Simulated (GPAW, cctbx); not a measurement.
# By hand: from a DFT structure factor to an extinction distance in CaSe

CaSe, Fm-3m (no. 225), a = 5.9693 Å, b = 5.9693 Å, c = 5.9693 Å, α = 90.00°, β = 90.00°, γ = 90.00°.

```csv
atom,mult.,x,y,z
Se1,4,1/2,0,0
Ca1,4,0,0,0
```

The structure was built from the rock-salt structure type, with a starting volume within about 10 % of a database entry's, and then relaxed; it need not be the stable form.

A DFT run (GPAW, PBE, 450 eV, 6×6×6 k-points, Fermi–Dirac width 0.05 eV) gives the static X-ray structure factor of 020 as 175.388 e for the conventional cell; superposed free atoms give 174.439 e. **Problem.** Find the Fourier component V of the crystal potential and the two-beam extinction distance at 80 kV in both cases, then the holographic phase shift per nanometre.

## 1. Geometry

The cell volume is Ω = 212.70 Å³ and d(020) = 2.9846 Å, so g = 1/d = 0.3351 Å⁻¹.

## 2. The nuclei

Electrons feel nuclei as well as electrons, so the nuclear charges are summed with the same phases.

Phase sums Σ exp(2πi h·x), turned so that the total is real and positive: Se +4.000, Ca +4.000. Then F_Z = 34 × (+4.000) + 20 × (+4.000) = 216.00 e. The electron term has the same sign for this reflection.

## 3. Mott–Bethe

Poisson's equation, term by term, gives V = (e/4πε₀)(F_Z − F)/(πΩg²), with e/4πε₀ = 14.3996 V Å.

The prefactor is 14.3996 × 2.9846²/(π × 212.70) = 0.19195 V per electron. Free atoms: (216.00 − 174.439) × 0.19195 = 7.978 V. Crystal: (216.00 − 175.388) × 0.19195 = 7.796 V. F changes by +0.54 % and V by -2.3 %: the same 0.95 e is measured against F_Z − F = 41.6 e in place of F = 174.4 e.

## 4. Extinction distance

In the two-beam case ξ = 1/(λU) with U = 2γm₀eV/h², that is ξ = 150.41 V Å²/(γλV).

At 80 kV, λ = 0.04176 Å and γ = 1.1566. Free atoms: ξ = 390 Å. Crystal: ξ = 400 Å. The thickness fringes go as sin²(πt/ξ), so the two patterns slip by a quarter of a period when t|1/ξ₁ − 1/ξ₀| = 1/4, at t ≈ 427 nm. Thermal motion, absorption and many-beam coupling, left out here, change a real pattern.

## 5. Phase shift

A slab run (normal [001], unrelaxed) gives a mean inner potential of 11.62 V; free atoms give 14.89 V. The phase shift is φ = C_E V₀ t, with C_E = (2π/λE)(E + m₀c²)/(E + 2m₀c²).

C_E = 10.087 × 10⁻³ rad/(V nm). The shift is 0.1172 rad/nm in the crystal and 0.1502 rad/nm for free atoms. A sample 50 nm thick gives φ = 5.86 rad; read with the free-atom value it would seem 39.0 nm thick.

## 6. Answer

V(020) is 7.80 V against 7.98 V, and ξ is 400 against 390 Å. The phase shift is 0.117 rad/nm, and free atoms would misjudge a thickness by -22 %. Limits: static atoms, two beams.

Measured cost of this study's runs, whether or not they are used above (CaSe), on shared hosts:

| program | run | level | atoms | k-mesh | cutoff | hardware | wall time |
| --- | --- | --- | --- | --- | --- | --- | --- |
| GPAW | relaxation | PBE | 2 | 4×4×4 | 570 eV | 4 MPI ranks of Intel Xeon Platinum 8488C (Sapphire Rapids) | 8.5 s |
| GPAW | SCF and density | PBE | 2 | 6×6×6 | 450 eV | 4 MPI ranks of Intel Xeon Platinum 8488C (Sapphire Rapids) | 4.7 s |
| cctbx | structure factors | – | – | – | – | 1 thread of Intel Xeon Platinum 8488C (Sapphire Rapids) | 0.25 s |
| GPAW | slab of the crystal | PBE | – | 3×3×1 | 450 eV | 4 MPI ranks of Arm Neoverse V1 | 35 s |

Each time is that of one step. Some steps read the files of earlier runs, which need not all be listed here.

[Outputs are excerpts: Python notices, other lines and further rows are left out; steps that failed or that the build refused (PBEsol, TPSS) are not shown.]

[Logs are printed without paths, hosts, clocks, repeated set-up lines and the standing remarks that a program may print on its own settings, such as how far it seeks lower states.]
